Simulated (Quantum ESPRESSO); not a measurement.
# KScSe2 (invented, CuAu-ordered zincblende type): band edges, effective masses and transport, part 4 of 5

How do electrons and holes move in KScSe2 (invented, CuAu-ordered zincblende type)? Find the band edges, their curvature and the transport coefficients against doping.

Quantum ESPRESSO 7.5; DFT PBE, scalar-relativistic, plane waves, SG15 norm-conserving pseudopotentials.

So far, gap on the ground-state mesh (eV): step 2 (a first look on a coarse mesh) 1.46; step 3 (relaxing the structure) 2.28. The relaxed cell has a = 4.313, c = 7.647 Å (conventional setting).

## 5. Bands over the whole zone

A mesh of 14×14×8 points at fixed density shows where the extrema lie and feeds the interpolation.

nscf.in

```
&control
  verbosity = 'high'
   calculation = 'nscf'
   prefix = 'x'
   outdir = './tmp'
   pseudo_dir = './pseudo'
/
&system
  nbnd = 26
   ibrav = 0
   nat = 4
   ntyp = 3
   ecutwfc = 60.0
   occupations = 'fixed'
/
&electrons
  diago_full_acc = .true.
  diago_thr_init = 1.0d-9
   conv_thr = 1.0d-12
   mixing_beta = 0.7
   electron_maxstep = 100
/
ATOMIC_SPECIES
 K      39.0983  K.upf
 Sc     44.9559  Sc.upf
 Se     78.9710  Se.upf
CELL_PARAMETERS angstrom
     4.312750582    0.000000000    0.000000000
     0.000000000    4.312750582    0.000000000
     0.000000000    0.000000000    7.646644266
ATOMIC_POSITIONS crystal
 K      0.000000000   0.000000000   0.000000000
 Sc     0.500000000   0.500000000   0.500000000
 Se     0.000000000   0.500000000   0.311434223
 Se     0.500000000   0.000000000   0.688565777
K_POINTS automatic
 14 14 8 0 0 0
```

Started as:

```
$ OMP_NUM_THREADS=1 mpirun -n 4 pw.x -nk 4 -in nscf.in > nscf.out
```

Output:

```text
[banner, memory and clock lines left out]
Program PWSCF v.7.5

     Atomic positions and unit cell read from directory:
     ./tmp/x.save/

     Message from routine setup:
     using ibrav=0 with symmetry is DISCOURAGED, use correct ibrav instead

     G-vector sticks info

     bravais-lattice index     =            0
     lattice parameter (alat)  =       8.1499  a.u.
     unit-cell volume          =     959.7899 (a.u.)^3
     number of atoms/cell      =            4
     number of atomic types    =            3
     number of electrons       =        32.00
     number of Kohn-Sham states=           26
     kinetic-energy cutoff     =      60.0000  Ry
     charge density cutoff     =     240.0000  Ry
     Exchange-correlation= PBE
                           (   1   4   3   4   0   0   0)

     celldm(1)=   8.149917  celldm(2)=   0.000000  celldm(3)=   0.000000
     celldm(4)=   0.000000  celldm(5)=   0.000000  celldm(6)=   0.000000

     crystal axes: (cart. coord. in units of alat)
               a(1) = (   1.000000   0.000000   0.000000 )
               a(2) = (   0.000000   1.000000   0.000000 )
               a(3) = (   0.000000   0.000000   1.773032 )

     reciprocal axes: (cart. coord. in units 2 pi/alat)
               b(1) = (  1.000000  0.000000  0.000000 )
               b(2) = (  0.000000  1.000000  0.000000 )
               b(3) = (  0.000000  0.000000  0.564006 )

     PseudoPot. # 1 for K  read from file:
     ./pseudo/K.upf
     Pseudo is Norm-conserving, Zval =  9.0
     Using radial grid of  602 points,  6 beta functions with:
                l(1) =   0
                l(2) =   0
                l(3) =   1
                l(4) =   1
                l(5) =   2
                l(6) =   2

     PseudoPot. # 2 for Sc read from file:
     ./pseudo/Sc.upf
     Pseudo is Norm-conserving, Zval = 11.0
     Using radial grid of  602 points,  6 beta functions with:
                l(1) =   0
                l(2) =   0
                l(3) =   1
                l(4) =   1
                l(5) =   2
                l(6) =   2

     PseudoPot. # 3 for Se read from file:
     ./pseudo/Se.upf
     Pseudo is Norm-conserving, Zval =  6.0
     Using radial grid of  602 points,  6 beta functions with:
                l(1) =   0
                l(2) =   0
                l(3) =   1
                l(4) =   1
                l(5) =   2
                l(6) =   2

     atomic species   valence    mass     pseudopotential
     K                 9.00    39.09830     K ( 1.00)
     Sc               11.00    44.95590     Sc( 1.00)
     Se                6.00    78.97100     Se( 1.00)

      8 Sym. Ops. (no inversion) found

   Cartesian axes

     site n.     atom                  positions (alat units)
         1        K      tau(   1) = (   0.0000000   0.0000000   0.0000000  )
         2        Sc     tau(   2) = (   0.5000000   0.5000000   0.8865159  )
         3        Se     tau(   3) = (   0.0000000   0.5000000   0.5521828  )
         4        Se     tau(   4) = (   0.5000000   0.0000000   1.2208491  )

   Crystallographic axes

     site n.     atom                  positions (cryst. coord.)
         1        K      tau(   1) = (  0.0000000  0.0000000  0.0000000  )
         2        Sc     tau(   2) = (  0.5000000  0.5000000  0.5000000  )
         3        Se     tau(   3) = (  0.0000000  0.5000000  0.3114342  )
         4        Se     tau(   4) = (  0.5000000  0.0000000  0.6885658  )

     number of k points=   180
                       cart. coord. in units 2pi/alat
        k(    1) = (   0.0000000   0.0000000   0.0000000), wk =   0.0012755
        k(    2) = (   0.0000000   0.0000000   0.0705007), wk =   0.0025510
        k(    3) = (   0.0000000   0.0000000   0.1410014), wk =   0.0025510
        k(    4) = (   0.0000000   0.0000000   0.2115021), wk =   0.0025510
        k(    5) = (   0.0000000   0.0000000  -0.2820028), wk =   0.0012755
        k(    6) = (   0.0000000   0.0714286   0.0000000), wk =   0.0051020
        [...]

                       cryst. coord.
        k(    1) = (   0.0000000   0.0000000   0.0000000), wk =   0.0012755
        k(    2) = (   0.0000000   0.0000000   0.1250000), wk =   0.0025510
        k(    3) = (   0.0000000   0.0000000   0.2500000), wk =   0.0025510
        k(    4) = (   0.0000000   0.0000000   0.3750000), wk =   0.0025510
        k(    5) = (   0.0000000   0.0000000  -0.5000000), wk =   0.0012755
        k(    6) = (   0.0000000   0.0714286   0.0000000), wk =   0.0051020
        [...]

     Dense  grid:    60191 G-vectors     FFT dimensions: (  45,  45,  72)

     Dynamical RAM for                 wfc:       2.99 MB

     Dynamical RAM for     wfc (w. buffer):       2.99 MB

     Dynamical RAM for           str. fact:       2.76 MB

     Dynamical RAM for           local pot:       0.00 MB

     Dynamical RAM for          nlocal pot:       8.28 MB

     Dynamical RAM for                qrad:       3.73 MB

     Dynamical RAM for          rho,v,vnew:       6.09 MB

     Dynamical RAM for           G-vectors:       3.90 MB

     Dynamical RAM for          h,s,v(r/c):       0.12 MB

     Dynamical RAM for          <psi|beta>:       0.03 MB

     Dynamical RAM for                 psi:       5.98 MB

     Dynamical RAM for                hpsi:       5.98 MB

     Dynamical RAM for      wfcinit/wfcrot:       5.99 MB

     The potential is recalculated from file :
     ./tmp/x.save/charge-density

     Starting wfcs are random

     Band Structure Calculation
     Davidson diagonalization with overlap

     Computing kpt #:     1  of    45 on this pool

     Computing kpt #:     2  of    45 on this pool

     Computing kpt #:     3  of    45 on this pool

     Computing kpt #:     4  of    45 on this pool

     Computing kpt #:     5  of    45 on this pool

     Computing kpt #:     6  of    45 on this pool

     Computing kpt #:     7  of    45 on this pool

     Computing kpt #:     8  of    45 on this pool

     Computing kpt #:     9  of    45 on this pool

     Computing kpt #:    10  of    45 on this pool

     Computing kpt #:    11  of    45 on this pool

     Computing kpt #:    12  of    45 on this pool

     Computing kpt #:    13  of    45 on this pool

     Computing kpt #:    14  of    45 on this pool

     Computing kpt #:    15  of    45 on this pool

     Computing kpt #:    16  of    45 on this pool

[...]
c_bands:  1 eigenvalues not converged

[...]
c_bands:  1 eigenvalues not converged

[...]
Computing kpt #:    38  of    45 on this pool

     Computing kpt #:    39  of    45 on this pool

     Computing kpt #:    40  of    45 on this pool

     Computing kpt #:    41  of    45 on this pool

     Computing kpt #:    42  of    45 on this pool

     Computing kpt #:    43  of    45 on this pool

     Computing kpt #:    44  of    45 on this pool

     Computing kpt #:    45  of    45 on this pool

     ethr =  1.00E-09,  avg # of iterations = 59.6

     End of band structure calculation

          k = 0.0000 0.0000 0.0000 (  7535 PWs)   bands (ev):

   -46.2650 -26.6663 -24.9315 -24.8250 -24.8250 -10.2020 -10.1822 -10.1822
    -8.4706  -7.9884   0.6814   1.4573   1.4573   1.5391   2.7074   2.7074
     5.4152   5.5368   5.6006   6.1869   7.2081   7.2081   8.0498   8.4447
    10.3912  10.8134

          k = 0.0000 0.0000 0.0705 (  7511 PWs)   bands (ev):

   -46.2650 -26.6663 -24.9315 -24.8250 -24.8250 -10.2039 -10.1822 -10.1822
    -8.4546  -8.0032   0.7057   1.4579   1.4579   1.4981   2.7054   2.7054
     5.3960   5.5811   5.6007   6.2772   7.2190   7.2190   7.9133   8.5859
    10.1682  10.7255

          k = 0.0000 0.0000 0.1410 (  7484 PWs)   bands (ev):

   -46.2650 -26.6663 -24.9315 -24.8250 -24.8250 -10.2086 -10.1822 -10.1822
    -8.4109  -8.0439   0.7758   1.3890   1.4596   1.4596   2.7003   2.7003
     5.3607   5.6010   5.6873   6.5154   7.2459   7.2459   7.6932   8.8098
     9.6934  10.5136

          k = 0.0000 0.0000 0.2115 (  7512 PWs)   bands (ev):

   -46.2650 -26.6663 -24.9315 -24.8250 -24.8250 -10.2133 -10.1822 -10.1822
    -8.3544  -8.0976   0.8803   1.2472   1.4612   1.4612   2.6953   2.6953
     5.3356   5.6013   5.7929   6.8326   7.2735   7.2735   7.4735   8.9897
     9.2520  10.3094

     [... levels at further points cut ...]
          k =-0.5000-0.5000-0.2820 (  7568 PWs)   bands (ev):

   -46.2638 -26.6573 -24.9256 -24.8433 -24.8433 -10.2938 -10.2938 -10.0989
    -7.9855  -7.9855   0.4712   1.1220   1.2308   1.9876   1.9876   2.1921
     4.9847   4.9847   5.6366   5.7311   6.3525   8.2885   8.4814   8.4814
    10.4102  10.4102

     highest occupied, lowest unoccupied level (ev):     2.7074    4.9847

     XML data file, pseudopotentials, collected wavefunctions
```

It took 2.5 min on 4 MPI ranks of Arm Neoverse V2, shared host; peak memory 0.08 GiB.

Numbers from this step:

```yaml
gap_on_the_band_mesh: 2.277 eV
```

## 6. Bands along a path

Eigenvalues along a path through the zone show the dispersion between the points of the mesh.

A path through the symmetry points, for the eye.

bands.in, as its differences from nscf.in of step 5:

```diff
@@ -2,3 +2,3 @@
   verbosity = 'high'
-   calculation = 'nscf'
+   calculation = 'bands'
    prefix = 'x'
@@ -35,3 +35,12 @@
  Se     0.500000000   0.000000000   0.688565777
-K_POINTS automatic
- 14 14 8 0 0 0
+K_POINTS crystal
+ 75
+   0.000000000  0.000000000  0.000000000 1
+   0.000000000  0.062500000  0.000000000 1
+   0.000000000  0.125000000  0.000000000 1
+   0.000000000  0.187500000  0.000000000 1
+   0.000000000  0.250000000  0.000000000 1
+   0.000000000  0.312500000  0.000000000 1
+   0.000000000  0.375000000  0.000000000 1
+   0.000000000  0.437500000  0.000000000 1
+      [... 67 more points cut here ...]
```

Started as:

```
$ OMP_NUM_THREADS=1 mpirun -n 4 pw.x -nk 4 -in bands.in > bands.out
```

Output:

```text
[banner, memory and clock lines left out]
Program PWSCF v.7.5

     Atomic positions and unit cell read from directory:
     ./tmp/x.save/

     Message from routine setup:
     using ibrav=0 with symmetry is DISCOURAGED, use correct ibrav instead

     G-vector sticks info

     bravais-lattice index     =            0
     lattice parameter (alat)  =       8.1499  a.u.
     unit-cell volume          =     959.7899 (a.u.)^3
     number of atoms/cell      =            4
     number of atomic types    =            3
     number of electrons       =        32.00
     number of Kohn-Sham states=           26
     kinetic-energy cutoff     =      60.0000  Ry
     charge density cutoff     =     240.0000  Ry
     Exchange-correlation= PBE
                           (   1   4   3   4   0   0   0)

     celldm(1)=   8.149917  celldm(2)=   0.000000  celldm(3)=   0.000000
     celldm(4)=   0.000000  celldm(5)=   0.000000  celldm(6)=   0.000000

     crystal axes: (cart. coord. in units of alat)
               a(1) = (   1.000000   0.000000   0.000000 )
               a(2) = (   0.000000   1.000000   0.000000 )
               a(3) = (   0.000000   0.000000   1.773032 )

     reciprocal axes: (cart. coord. in units 2 pi/alat)
               b(1) = (  1.000000  0.000000  0.000000 )
               b(2) = (  0.000000  1.000000  0.000000 )
               b(3) = (  0.000000  0.000000  0.564006 )

     PseudoPot. # 1 for K  read from file:
     ./pseudo/K.upf
     Pseudo is Norm-conserving, Zval =  9.0
     Using radial grid of  602 points,  6 beta functions with:
                l(1) =   0
                l(2) =   0
                l(3) =   1
                l(4) =   1
                l(5) =   2
                l(6) =   2

     PseudoPot. # 2 for Sc read from file:
     ./pseudo/Sc.upf
     Pseudo is Norm-conserving, Zval = 11.0
     Using radial grid of  602 points,  6 beta functions with:
                l(1) =   0
                l(2) =   0
                l(3) =   1
                l(4) =   1
                l(5) =   2
                l(6) =   2

     PseudoPot. # 3 for Se read from file:
     ./pseudo/Se.upf
     Pseudo is Norm-conserving, Zval =  6.0
     Using radial grid of  602 points,  6 beta functions with:
                l(1) =   0
                l(2) =   0
                l(3) =   1
                l(4) =   1
                l(5) =   2
                l(6) =   2

     atomic species   valence    mass     pseudopotential
     K                 9.00    39.09830     K ( 1.00)
     Sc               11.00    44.95590     Sc( 1.00)
     Se                6.00    78.97100     Se( 1.00)

      8 Sym. Ops. (no inversion) found

   Cartesian axes

     site n.     atom                  positions (alat units)
         1        K      tau(   1) = (   0.0000000   0.0000000   0.0000000  )
         2        Sc     tau(   2) = (   0.5000000   0.5000000   0.8865159  )
         3        Se     tau(   3) = (   0.0000000   0.5000000   0.5521828  )
         4        Se     tau(   4) = (   0.5000000   0.0000000   1.2208491  )

   Crystallographic axes

     site n.     atom                  positions (cryst. coord.)
         1        K      tau(   1) = (  0.0000000  0.0000000  0.0000000  )
         2        Sc     tau(   2) = (  0.5000000  0.5000000  0.5000000  )
         3        Se     tau(   3) = (  0.0000000  0.5000000  0.3114342  )
         4        Se     tau(   4) = (  0.5000000  0.0000000  0.6885658  )

     number of k points=    75
                       cart. coord. in units 2pi/alat
        k(    1) = (   0.0000000   0.0000000   0.0000000), wk =   0.0266667
        k(    2) = (   0.0000000   0.0625000   0.0000000), wk =   0.0266667
        k(    3) = (   0.0000000   0.1250000   0.0000000), wk =   0.0266667
        k(    4) = (   0.0000000   0.1875000   0.0000000), wk =   0.0266667
        k(    5) = (   0.0000000   0.2500000   0.0000000), wk =   0.0266667
        k(    6) = (   0.0000000   0.3125000   0.0000000), wk =   0.0266667
        [...]

                       cryst. coord.
        k(    1) = (   0.0000000   0.0000000   0.0000000), wk =   0.0266667
        k(    2) = (   0.0000000   0.0625000   0.0000000), wk =   0.0266667
        k(    3) = (   0.0000000   0.1250000   0.0000000), wk =   0.0266667
        k(    4) = (   0.0000000   0.1875000   0.0000000), wk =   0.0266667
        k(    5) = (   0.0000000   0.2500000   0.0000000), wk =   0.0266667
        k(    6) = (   0.0000000   0.3125000   0.0000000), wk =   0.0266667
        [...]

     Dense  grid:    60191 G-vectors     FFT dimensions: (  45,  45,  72)

     Dynamical RAM for                 wfc:       2.99 MB

     Dynamical RAM for     wfc (w. buffer):       2.99 MB

     Dynamical RAM for           str. fact:       2.76 MB

     Dynamical RAM for           local pot:       0.00 MB

     Dynamical RAM for          nlocal pot:       8.28 MB

     Dynamical RAM for                qrad:       3.73 MB

     Dynamical RAM for          rho,v,vnew:       6.09 MB

     Dynamical RAM for           G-vectors:       3.90 MB

     Dynamical RAM for          h,s,v(r/c):       0.12 MB

     Dynamical RAM for          <psi|beta>:       0.03 MB

     Dynamical RAM for                 psi:       5.98 MB

     Dynamical RAM for                hpsi:       5.98 MB

     Dynamical RAM for      wfcinit/wfcrot:       5.99 MB

     The potential is recalculated from file :
     ./tmp/x.save/charge-density

     Starting wfcs are random

     Band Structure Calculation
     Davidson diagonalization with overlap

     Computing kpt #:     1  of    19 on this pool

     Computing kpt #:     2  of    19 on this pool

     Computing kpt #:     3  of    19 on this pool

     Computing kpt #:     4  of    19 on this pool

     Computing kpt #:     5  of    19 on this pool

     Computing kpt #:     6  of    19 on this pool

     Computing kpt #:     7  of    19 on this pool

     Computing kpt #:     8  of    19 on this pool

     Computing kpt #:     9  of    19 on this pool

     Computing kpt #:    10  of    19 on this pool

     Computing kpt #:    11  of    19 on this pool

     Computing kpt #:    12  of    19 on this pool

     Computing kpt #:    13  of    19 on this pool

     Computing kpt #:    14  of    19 on this pool

     Computing kpt #:    15  of    19 on this pool

     Computing kpt #:    16  of    19 on this pool

     Computing kpt #:    17  of    19 on this pool

     Computing kpt #:    18  of    19 on this pool

     Computing kpt #:    19  of    19 on this pool

     ethr =  1.00E-09,  avg # of iterations = 60.9

     End of band structure calculation

          k = 0.0000 0.0000 0.0000 (  7535 PWs)   bands (ev):

   -46.2650 -26.6663 -24.9315 -24.8250 -24.8250 -10.2020 -10.1822 -10.1822
    -8.4706  -7.9884   0.6814   1.4573   1.4573   1.5391   2.7074   2.7074
     5.4152   5.5368   5.6006   6.1869   7.2081   7.2081   8.0498   8.4447
    10.3912  10.8134

          k = 0.0000 0.0625 0.0000 (  7512 PWs)   bands (ev):

   -46.2650 -26.6662 -24.9314 -24.8257 -24.8249 -10.2037 -10.1834 -10.1819
    -8.4612  -7.9884   0.6992   1.4071   1.4615   1.5546   2.6452   2.7054
     5.4248   5.5915   5.6097   6.1775   7.1735   7.1965   8.1333   8.5003
    10.4075  10.8055

          k = 0.0000 0.1250 0.0000 (  7506 PWs)   bands (ev):

   -46.2649 -26.6657 -24.9311 -24.8278 -24.8248 -10.2127 -10.1829 -10.1811
    -8.4339  -7.9889   0.7477   1.2954   1.4736   1.5729   2.4832   2.6997
     5.4268   5.6370   5.7432   6.1829   7.0912   7.1615   8.3211   8.6616
    10.4219  10.7365

          k = 0.0000 0.1875 0.0000 (  7502 PWs)   bands (ev):

   -46.2648 -26.6649 -24.9307 -24.8309 -24.8247 -10.2302 -10.1798 -10.1778
    -8.3915  -7.9911   0.8031   1.1702   1.4919   1.5785   2.2782   2.6910
     5.4085   5.6827   5.8946   6.3000   6.9767   7.1033   8.5279   8.8797
    10.3413  10.6042

     [... levels at further points cut ...]
          k = 0.5000 0.5000 0.2820 (  7568 PWs)   bands (ev):

   -46.2638 -26.6573 -24.9256 -24.8433 -24.8433 -10.2938 -10.2938 -10.0989
    -7.9855  -7.9855   0.4712   1.1220   1.2308   1.9876   1.9876   2.1921
     4.9847   4.9847   5.6366   5.7311   6.3525   8.2885   8.4814   8.4814
    10.4102  10.4102

     XML data file, pseudopotentials, collected wavefunctions
```

Run time: 64 s. Hardware: 4 MPI ranks; peak memory 0.08 GiB; 4.3 min of CPU time.

Electronic bands along the path, in eV, zero at the Fermi or highest occupied level of the dense run; v1 is the highest filled band, c1 the lowest empty one:

```csv
point,v4,v3,v2,v1,c1,c2,c3,c4
Γ,-1.25,-1.17,0.00,0.00,2.71,2.83,2.89,3.48
halfway,-1.19,-1.16,-0.61,-0.03,2.67,3.04,3.27,3.86
X,-1.31,-1.14,-0.76,-0.06,2.72,3.30,3.35,3.49
halfway,-1.35,-1.04,-0.77,-0.23,2.58,2.66,2.98,3.49
M,-1.38,-0.72,-0.72,-0.23,2.28,2.28,2.89,3.24
halfway,-1.39,-0.99,-0.96,-0.18,2.52,2.94,3.09,3.83
Γ,-1.25,-1.17,0.00,0.00,2.71,2.83,2.89,3.48
halfway,-1.25,-1.25,-0.01,-0.01,2.65,2.89,2.98,3.81
Z,-1.25,-1.25,-0.01,-0.01,2.62,2.89,3.13,4.36
halfway,-1.34,-1.19,-0.47,-0.04,2.65,3.05,3.53,3.73
R,-1.28,-1.14,-0.49,-0.06,2.73,3.33,3.34,3.65
halfway,-1.40,-1.03,-0.71,-0.33,2.60,2.68,2.94,3.63
A,-1.48,-0.72,-0.72,-0.52,2.28,2.28,2.93,3.02
halfway,-1.37,-1.12,-0.76,-0.25,2.56,2.98,3.13,3.83
Z,-1.25,-1.25,-0.01,-0.01,2.62,2.89,3.13,4.36
jump to X,-1.31,-1.14,-0.76,-0.06,2.72,3.30,3.35,3.49
halfway,-1.29,-1.14,-0.62,-0.06,2.72,3.31,3.34,3.56
R,-1.28,-1.14,-0.49,-0.06,2.73,3.33,3.34,3.65
jump to M,-1.38,-0.72,-0.72,-0.23,2.28,2.28,2.89,3.24
halfway,-1.43,-0.72,-0.72,-0.37,2.28,2.28,2.90,3.13
A,-1.48,-0.72,-0.72,-0.52,2.28,2.28,2.93,3.02
```

On this path the gap is indirect, 2.28 eV, with the valence top at Γ and the conduction bottom at A. The least direct gap is 2.51 eV.

(Continued in part 5 of 5.)

[Launcher and loader lines and one remark on files are left out of these logs.]

[Logs are printed without paths, hosts, clocks, repeated set-up lines and the standing remarks that a program may print on its own settings, such as how far it seeks lower states.]

[Hosts, paths, dates, database ids (printed as entryN), source tags and the programs' standing remarks are cut or masked in the printed files.]
